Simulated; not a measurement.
## The honeycomb AlN monolayer between two gates

Wanted: Fermi level and gate voltage of the honeycomb AlN monolayer as it is charged.

Main program and level: unnamed code; plane-wave DFT, PBE-D3(BJ), built-in PAW.

## (1) Set-up

The cell holds 2 atoms: 1 N and 1 Al. Its edges and angles: a = 3.130 Å, b = 3.130 Å, c = 31.000 Å, α = 90.0°, β = 90.0°, γ = 120.0°. Vacuum lies along c.

Structure file:

```
N Al
1.0
     3.13000    0.00000    0.00000
    -1.56500    2.71066    0.00000
     0.00000    0.00000   31.00000
N Al
1 1
Direct
  0.66667 0.33333 0.50000
  0.33333 0.66667 0.50000
```

## (2) Relaxing the slab

The starting cell is a guess, so the in-plane lattice and the atoms are relaxed first, with the slab cut off from its images along the normal.

input.yaml

```yaml
crystal:
  lattice:
    - [3.13, 0.0, 0.0]
    - [-1.565, 2.7106595138, 0.0]
    - [0.0, 0.0, 31.0]
  atoms:
    - { symbol: "N", position: [0.6666666667, 0.3333333333, 0.5] }
    - { symbol: Al, position: [0.3333333333, 0.6666666667, 0.5] }
  periodic: [true, true, false]
kpoints:
  mp_grid: { grid: [12, 12, 1] }
hamiltonian:
  xc: pbe
  dispersion: d3bj
scf:
  occupations: { method: fermi_dirac, width: 0.05 }
  convergence: { dr2_threshold: 1.0e-09 }
relax:
  f_tol: 0.004
  max_steps: 90
  cell: {}
output:
  write_potential: true
  write_density: true
  volumetric_format: npy
```

Run with:

```
dft run input.yaml --threads 2 --pin off --max-ram 4096MiB --backend cpu --events-out ev --progress --plain --runs-dir out
```

Numbers of over 12 decimals in the logs are rounded to 6 here.

What it wrote:

```text
Warning: relax.cell: scf.convergence.dr2_threshold = 1e-9 eV is looser than the 2e-10 eV advised for a relaxation that steers and ends on the stress (1e-10 eV for each atom of the cell: 2). What an SCF threshold leaves in a stress goes as its square root, and in the free energy as the threshold itself, and one threshold admits the most on a small cell: [figures from the program's tests cut] Set scf.convergence.dr2_threshold to 2e-10 eV or tighter. The threshold is an SCF's pass mark: one that does not reach it within its budget of iterations ends unconverged, or closes short of it on a stop that the run arms, and scf.convergence.dr2_threshold's page says what that costs each kind of run
Engine: dft, aarch64-unknown-linux-gnu
Pseudopotentials: kind: paw
Pseudopotential: N, paw, valence charge 5, recommended cutoff 420 eV (normal), N.paw
Pseudopotential: Al, paw, valence charge 3, recommended cutoff 420 eV (normal), Al.paw
Functional definition: PBE
  parameter kappa = 0.804
  parameter beta = 0.066725
  exchange = pbe_x(kappa = kappa, mu = beta*pi^2/3)
  correlation = pbe_c(beta = beta)
Crystal: 2 atoms, lattice volume = 263.015 Å³
Basis set: ecut = 420 eV, 5119 PW (Γ), exchange–correlation on 48×48×432 points (8 copies of the dense FFT grid, shifted against one another)
Bands: 8, of which v1, the nominal top of the filled ones, is band 4 counted from 1 (3 counted from 0)
Symmetry: 12 space group operations
Space group: P-6m2 (ITA 187), of the structure as read, at distance tolerance 6.4e-5 Å
k-points: 19 of 144 (time reversal used)
Non-local potential: N, projectors of the file, l = 0: 2, l = 1: 2, l = 2: 1
Non-local potential: Al, projectors of the file, l = 0: 2, l = 1: 2, l = 2: 1
PAW form: soft (Blöchl's): semilocal exchange-correlation on the pseudo side does not see the compensation charge
PAW one-centre angular grid: N, 110 points (default); XC on 64 Gauss nodes
PAW one-centre angular grid: Al, 110 points (default); XC on 64 Gauss nodes
Initial density: superposition of atomic densities (neutral atoms: chi_scale 0, normalization atom), corrected by the library's trained network
Initial wavefunctions: pseudopotential atomic-orbital guess
Functional: x = pbe(κ = 0.804, μ = 0.219515), c = pbe(β = 0.066725)
SCF iter   1: F=—  HF=-923.414336 eV  |F-HF|=—  |Δ(HF+E_count)|=         —  Δρ=6.65e-4  dr2=9.33e-4  ethr=1.77e-3  ⟨swp⟩=8.4  Hψ=1631  notcnv=0
preconditioner: auto → none  [insulator: Δε(μ)=2.925 eV  Ē_g=11.330 eV  σ=0.050 eV  W_gap=1.00  n_scr=14 (ndim 8)  ℏωp=6.5 eV  f_vac=0.828  D(μ)=0.00/eV (n_scr^D=0)  ε∞_Penn≈1.3]
SCF iter   2: F=—  HF=-923.416133 eV  |F-HF|=—  |Δ(HF+E_count)|=   1.80e-3  Δρ=3.41e-4  dr2=2.41e-4  ethr=1.17e-5  ⟨swp⟩=3.4  Hψ=510  notcnv=0
SCF iter   3: F=—  HF=-923.417285 eV  |F-HF|=—  |Δ(HF+E_count)|=   1.15e-3  Δρ=2.75e-4  dr2=2.28e-4  ethr=3.01e-6  ⟨swp⟩=3.2  Hψ=333  notcnv=0
SCF iter   4: F=—  HF=-923.417324 eV  |F-HF|=—  |Δ(HF+E_count)|=   3.89e-5  Δρ=2.11e-5  dr2=1.33e-6  ethr=2.85e-6  ⟨swp⟩=3.0  Hψ=307  notcnv=0
SCF iter   5: F=—  HF=-923.417232 eV  |F-HF|=—  |Δ(HF+E_count)|=   9.13e-5  Δρ=7.71e-6  dr2=1.46e-7  ethr=1.67e-8  ⟨swp⟩=3.3  Hψ=414  notcnv=0
SCF iter   6: F=—  HF=-923.417233 eV  |F-HF|=—  |Δ(HF+E_count)|=   3.46e-7  Δρ=2.63e-6  dr2=2.17e-8  ethr=1.83e-9  ⟨swp⟩=2.9  Hψ=266  notcnv=0
SCF iter   7: F=-923.417233 eV  HF=-923.417233 eV  |F-HF|=6.48e-10  |Δ(HF+E_count)|=   1.28e-8  Δρ=2.73e-7  dr2=2.68e-10  ethr=1.25e-11  ⟨swp⟩=8.9  Hψ=1042  notcnv=0
SCF 1 converged in 7 iterations: F = -923.417233 eV  dr2 = 2.68e-10
  greatest PAW one-centre occupation: 0.790 electrons in one spin orbital (limit 2), on the N atom at site 0 (counted from 0), in its partial waves of l = 0
relax step   1: F+E_penalty+E_count = -923.41723283 eV  Δ(F+E_penalty+E_count) = +0.000e0 eV  max|allowed force component| = 9.252e-17 eV/Å  Δτ_max = 0.0000 Å  P = -0.565 N/m  Ω = 263.015 Å³  fix = [c, alpha, beta]  reactions: c -0.000 N/m  (7 SCF iters, accepted)
Crystal: 2 atoms, lattice volume = 262.390 Å³
Basis set: ecut = 420 eV, 5095 PW (Γ), exchange–correlation on 48×48×432 points (8 copies of the dense FFT grid, shifted against one another)
Initial density: handed on by an earlier stage of this run
Initial wavefunctions: those handed on with the density
iter 1 solved again at ethr=3.28e-6 eV; its pass at ethr=3.10e-3 eV (dr2=2.62e-4 eV) is discarded
SCF iter   1: F=—  HF=-923.418122 eV  |F-HF|=—  |Δ(HF+E_count)|=         —  Δρ=2.68e-4  dr2=2.58e-4  ethr=3.28e-6  ⟨swp⟩=1.4  Hψ=1153  notcnv=0
preconditioner: auto → none  [insulator: Δε(μ)=2.921 eV  Ē_g=11.442 eV  σ=0.050 eV  W_gap=1.00  n_scr=14 (ndim 8)  ℏωp=6.5 eV  f_vac=0.835  D(μ)=0.00/eV (n_scr^D=0)  ε∞_Penn≈1.3]
SCF iter   2: F=—  HF=-923.418069 eV  |F-HF|=—  |Δ(HF+E_count)|=   5.24e-5  Δρ=1.96e-4  dr2=8.80e-5  ethr=3.22e-6  ⟨swp⟩=2.0  Hψ=248  notcnv=0
SCF iter   3: F=—  HF=-923.417941 eV  |F-HF|=—  |Δ(HF+E_count)|=   1.28e-4  Δρ=3.23e-5  dr2=2.06e-6  ethr=1.10e-6  ⟨swp⟩=3.1  Hψ=279  notcnv=0
SCF iter   4: F=—  HF=-923.417939 eV  |F-HF|=—  |Δ(HF+E_count)|=   2.04e-6  Δρ=5.62e-6  dr2=6.24e-8  ethr=2.57e-8  ⟨swp⟩=2.4  Hψ=247  notcnv=0
SCF iter   5: F=—  HF=-923.417939 eV  |F-HF|=—  |Δ(HF+E_count)|=   1.80e-7  Δρ=1.45e-6  dr2=6.56e-9  ethr=7.80e-10  ⟨swp⟩=2.9  Hψ=276  notcnv=0
SCF iter   6: F=-923.417939 eV  HF=-923.417939 eV  |F-HF|=2.90e-10  |Δ(HF+E_count)|=   1.49e-9  Δρ=3.73e-7  dr2=3.89e-10  ethr=1.25e-11  ⟨swp⟩=9.5  Hψ=826  notcnv=0
SCF 2 converged in 6 iterations: F = -923.417939 eV  dr2 = 3.89e-10
relax step   2: F+E_penalty+E_count = -923.41793911 eV  Δ(F+E_penalty+E_count) = -7.063e-4 eV  max|allowed force component| = 1.850e-17 eV/Å  Δτ_max = 0.0000 Å  P = -0.317 N/m  Ω = 262.390 Å³  energy of the carried Pulay correction = +1.505e-4 eV  fix = [c, alpha, beta]  reactions: c -0.000 N/m  (6 SCF iters, accepted)
Crystal: 2 atoms, lattice volume = 261.593 Å³
Basis set: ecut = 420 eV, 5071 PW (Γ), exchange–correlation on 48×48×432 points (8 copies of the dense FFT grid, shifted against one another)
iter 1 solved again at ethr=5.36e-6 eV; its pass at ethr=3.10e-3 eV (dr2=4.29e-4 eV) is discarded
SCF iter   1: F=—  HF=-923.418614 eV  |F-HF|=—  |Δ(HF+E_count)|=         —  Δρ=3.44e-4  dr2=4.22e-4  ethr=5.36e-6  ⟨swp⟩=1.4  Hψ=1160  notcnv=0
preconditioner: auto → none  [insulator: Δε(μ)=2.938 eV  Ē_g=11.462 eV  σ=0.050 eV  W_gap=1.00  n_scr=14 (ndim 8)  ℏωp=6.5 eV  f_vac=0.835  D(μ)=0.00/eV (n_scr^D=0)  ε∞_Penn≈1.3]
SCF iter   2: F=—  HF=-923.418530 eV  |F-HF|=—  |Δ(HF+E_count)|=   8.35e-5  Δρ=2.51e-4  dr2=1.43e-4  ethr=5.28e-6  ⟨swp⟩=2.0  Hψ=235  notcnv=0
SCF iter   3: F=—  HF=-923.418492 eV  |F-HF|=—  |Δ(HF+E_count)|=   3.80e-5  Δρ=4.18e-5  dr2=3.41e-6  ethr=1.78e-6  ⟨swp⟩=3.1  Hψ=278  notcnv=0
SCF iter   4: F=—  HF=-923.418382 eV  |F-HF|=—  |Δ(HF+E_count)|=   1.10e-4  Δρ=7.98e-6  dr2=1.31e-7  ethr=4.27e-8  ⟨swp⟩=2.5  Hψ=256  notcnv=0
SCF iter   5: F=—  HF=-923.418384 eV  |F-HF|=—  |Δ(HF+E_count)|=   2.36e-6  Δρ=1.66e-6  dr2=8.57e-9  ethr=1.64e-9  ⟨swp⟩=2.8  Hψ=263  notcnv=0
SCF iter   6: F=-923.418384 eV  HF=-923.418384 eV  |F-HF|=2.84e-10  |Δ(HF+E_count)|=   1.73e-9  Δρ=3.75e-7  dr2=3.89e-10  ethr=1.25e-11  ⟨swp⟩=10.2  Hψ=895  notcnv=0
SCF 3 converged in 6 iterations: F = -923.418384 eV  dr2 = 3.89e-10
relax step   3: F+E_penalty+E_count = -923.41838403 eV  Δ(F+E_penalty+E_count) = -4.449e-4 eV  max|allowed force component| = 1.110e-16 eV/Å  Δτ_max = 0.0000 Å  P = +0.004 N/m  Ω = 261.593 Å³  energy of the carried Pulay correction = +3.430e-4 eV  fix = [c, alpha, beta]  reactions: c +0.000 N/m  (6 SCF iters, accepted)
Initial wavefunctions: pseudopotential atomic-orbital guess (no wavefunctions were taken with the density)
iter 1 solved again at ethr=2.19e-7 eV; its pass at ethr=3.10e-3 eV (dr2=1.75e-5 eV) is discarded
SCF iter   1: F=—  HF=-923.418148 eV  |F-HF|=—  |Δ(HF+E_count)|=         —  Δρ=8.88e-6  dr2=2.72e-8  ethr=2.19e-7  ⟨swp⟩=5.1  Hψ=2323  notcnv=0
preconditioner: auto → none  [insulator: Δε(μ)=2.921 eV  Ē_g=11.438 eV  σ=0.050 eV  W_gap=1.00  n_scr=14 (ndim 8)  ℏωp=6.5 eV  f_vac=0.835  D(μ)=0.00/eV (n_scr^D=0)  ε∞_Penn≈1.3]
SCF iter   2: F=—  HF=-923.418042 eV  |F-HF|=—  |Δ(HF+E_count)|=   1.05e-4  Δρ=4.56e-6  dr2=8.72e-9  ethr=3.40e-10  ⟨swp⟩=3.5  Hψ=304  notcnv=0
SCF iter   3: F=—  HF=-923.418042 eV  |F-HF|=—  |Δ(HF+E_count)|=   2.93e-8  Δρ=1.80e-6  dr2=3.75e-9  ethr=1.09e-10  ⟨swp⟩=2.4  Hψ=232  notcnv=0
SCF iter   4: F=-923.418042 eV  HF=-923.418042 eV  |F-HF|=5.68e-12  |Δ(HF+E_count)|=   2.52e-9  Δρ=2.67e-7  dr2=8.97e-11  ethr=1.25e-11  ⟨swp⟩=11.8  Hψ=1328  notcnv=0
SCF 4 converged in 4 iterations: F = -923.418042 eV  dr2 = 8.97e-11
relax step   4: F+E_penalty+E_count = -923.41804232 eV  Δ(F+E_penalty+E_count) = +3.417e-4 eV  max|allowed force component| = 1.203e-16 eV/Å  Δτ_max = 0.0000 Å  P = -0.005 N/m  Ω = 261.593 Å³  fix = [c, alpha, beta]  reactions: c -0.000 N/m  stress off target by 5.24e-3 N/m on what of the cell is left free  SCF on the basis re-selected at this cell (its energy is not comparable with the rows above)  (4 SCF iters)
basis re-selected at this cell: Δ(F+E_penalty+E_count) = +3.417e-4 eV, ΔP = -0.009 N/m vs the last step (what re-selecting the basis moved, of the pressure what is left beyond the Pulay correction that the steps carried, after the strain that the cell walked since its last selection, with what the two solves' SCF thresholds leave and, on support functions, any second-order correction that the steps lacked; it is no m [...]
WARN: The output density's exchange-correlation potential varies sharply where the density is thin. Do not read a vacuum level from v_tot or v_xc, or from such a field of the output density. On a cell that repeats whose density bears no net charge and no dipole along the vacuum's axis use v_es (v_loc + v_h of the components); under efield.dipole_correction with no amplitude use v_es + v_field, which holds any externa [...]
SCF converged after 4 iterations
Free energy (F): -923.418042 eV
Harris-Foulkes:  -923.418042 eV  (|F-HF|=5.68e-12)
Internal energy: -923.418042 eV  (E = F + TS)
E sigma→0 (E₀):  -923.418042 eV
Fermi energy:    -3.824908 eV
--- Per-component energies (eV) ---
  E_band       = -80.326625
  E_kinetic    = 155.937152
  E_local      = -5160.014223  (includes V_loc(G=0)·N_el)
  E_nonlocal   = 56.030994
  E_hartree    = 2498.275904
  E_xc         = -100.115089
  E_vxc        = -105.526884  (∫ρ·V_xc dr)
  E_paw        = -595.214610  (= ΣΔE_a)
  E_vpaw       = -23.305417  (= ΣTr[D̂ρ^β])
  E_aug_tail   = 0.000095  (compensation charges beyond the density's cutoff)
  E_ewald      = 2221.866582
  E_disp       = -0.184848  (pairwise vdW)
  E_smearing   = -0.000000  (= −TS)
  E_closure    = -0.000000  (closes the sum)
  Σ components = -923.418042   (vs F -923.418042, Δ=0.00e0)
--- Forces (eV/Å), atoms counted from 1 ---
  atom   1  N      0.00000000     0.00000000     0.00000000
  atom   2  Al     0.00000000    -0.00000000     0.00000000
  max |Σ_I F_I| component: 5.55e-17 eV/Å
--- 2D stress c σ (N/m, compression-positive) ---
       -0.005240       0.000000       0.000000
        0.000000      -0.005240       0.000000
        0.000000       0.000000       0.000000
  P = ½ c Tr σ = -0.0052 N/m
--- Band table (eV; the first three rows and the last of 19) ---
  k-point 0: bands = ["-19.0066", "-7.5804", "-6.0299", "-6.0299", "-2.3993", "-0.4530 (-0.4535°)", "0.0719", "0.3010"]
  k-point 1: bands = ["-18.9319", "-7.4852", "-6.4124", "-6.0855", "-2.1399", "-0.3388 (-0.3391°)", "0.2265", "0.4362"]
  k-point 2: bands = ["-18.7179", "-7.2936", "-7.2081", "-6.2320", "-1.5441", "-0.0218 (-0.0219°)", "0.6736", "0.8376"]
  k-point 18: bands = ["-17.4246", "-9.1450", "-8.9254", "-5.3203", "0.7360", "2.7977", "2.9920", "3.8468"]
  ° read free of the cell's end (the report's vacuum.weakly_bound_levels)
--- Relaxed structure (3 steps of the walk, 3 accepted, 1 SCFs on fresh bases) ---
  F+E_penalty+E_count = -923.41804232 eV   max|allowed force component| = 1.203e-16 eV/Å   (the final SCF, on the basis selected at the relaxed cell)
  cell:  # Å, volume = 261.5931 Å³
    - [3.121526, 0, 0.0]
    - [-1.560763, 2.703321, 0.0]
    - [0.0, 0.0, 31.0]
  atoms:
    - { symbol: N, position: [0.666667, 0.333333, 0.5] }
    - { symbol: Al, position: [0.333333, 0.666667, 0.5] }
```

The job ended after 15 s (2 threads of Arm Neoverse N1, shared host; peak memory 0.43 GiB; 28 s of CPU time).

Relaxation path:

| step | energy less that of the first step (eV) | largest force component (eV/Å) | volume (Å³) |
| --- | --- | --- | --- |
| 1 | 0.0000 | 0.0000 | 263.02 |
| 2 | -0.0007 | 0.0000 | 262.39 |
| 3 | -0.0012 | 0.0000 | 261.59 |
| 4* | -0.0008 | 0.0000 | 261.59 |

Relaxation steps marked * repeat the geometry before them on a plane-wave basis chosen anew for their cell, so energy and pressure can jump there.

Forces are held to the 12 operations that the run works with; a distortion that breaks them can't arise in this run.

| cell as run | before | after | change |
| --- | --- | --- | --- |
| a (Å) | 3.130 | 3.122 | -0.3 % |
| b (Å) | 3.130 | 3.122 | -0.3 % |

The relaxed structure:

```
N Al
1.0
     3.12153    0.00000    0.00000
    -1.56076    2.70332    0.00000
     0.00000    0.00000   31.00000
N Al
1 1
Direct
  0.66667 0.33333 0.50000
  0.33333 0.66667 0.50000
```

Numbers from this step:

```yaml
gap_on_the_k_mesh: 2.921 eV
```

The lattice constant a goes from 3.130 to 3.122 Å.

[end of part 1 of 3]

[Logs are printed without paths, hosts, clocks, repeated set-up lines and the standing remarks that a program may print on its own settings, such as how far it seeks lower states.]

[Hosts, paths, dates, database ids (printed as entryN), source tags and the programs' standing remarks are cut or masked in the printed files.]

[Maps of the electrostatic potential energy from the program leave out the sawtooth potential of an applied field or a dipole correction, so their vacuum need not be flat; planar profiles and work functions include it.]
